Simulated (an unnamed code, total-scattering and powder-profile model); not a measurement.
# One structure, several PDFs: CdPb2

Space group R-3m (no. 166), a = 5.1026 Å, c = 12.8633 Å.

| site | atom | x | y | z |
| --- | --- | --- | --- | --- |
| 6c | Pb | 1/3 | 2/3 | 0.9132 |
| 3a | Cd | 0 | 0 | 0 |

The structure is made up (other elements in a known structure type) and was relaxed with DFT (PBE) in that symmetry; it need not be stable.

G(r) = 4πr[ρ(r) − ρ₀] is calculated in real space: each pair gives a Gaussian of variance (Ui + Uj)(1 − δ₂/r² + Qbroad²r²) and weight bi bj/⟨b⟩², damped by exp(−(Qdamp r)²/2) and cut at Qmax. Base settings: X-ray weights (bi = Z), Uiso Pb 0.0039, Cd 0.0055 Å², Qmax 20 Å⁻¹, Qdamp 0.06 Å⁻¹, Qbroad 0.02 Å⁻¹, δ₂ 2.5 Å², r up to 10.0 Å.

Maxima of clear prominence from the shortest distance on (24 at most), r in Å (G in Å⁻²): 3.16 (4.5), 3.63 (4.2), 5.15 (6.8), 5.58 (-1.6), 6.04 (4.3), 7.29 (0.6), 8.08 (6.8), 8.90 (4.7), 9.46 (1.8).

Change: the Pb site 1 moved by 0.0964 Å.

Maxima: 3.14 (3.6), 3.64 (3.9), 4.71 (-1.5), 5.15 (6.8), 5.59 (-1.7), 6.07 (5.2), 7.29 (0.6), 8.09 (6.4), 8.90 (4.8), 9.46 (1.8). Against the base, the maximum nearest 3.16 Å goes from 4.5 to 3.6 Å⁻² (shells may merge or split there), the r.m.s. of G beyond 7.0 Å goes from 2.73 to 2.65, the largest change of G is -0.9 Å⁻², at 3.2 Å and the ripple well below the shortest distance goes from 0.06 to 0.02. Distances to the moved atoms change, so their peaks shift or split.

Cost of the run (unnamed code, cell relaxation, PBE, CdPb2, 3 atoms, k-mesh 7×7×7, cutoff 420 eV): 33 s of wall time on 4 threads of Arm Neoverse V1, shared host.

[A formula made up here can match a known compound.]
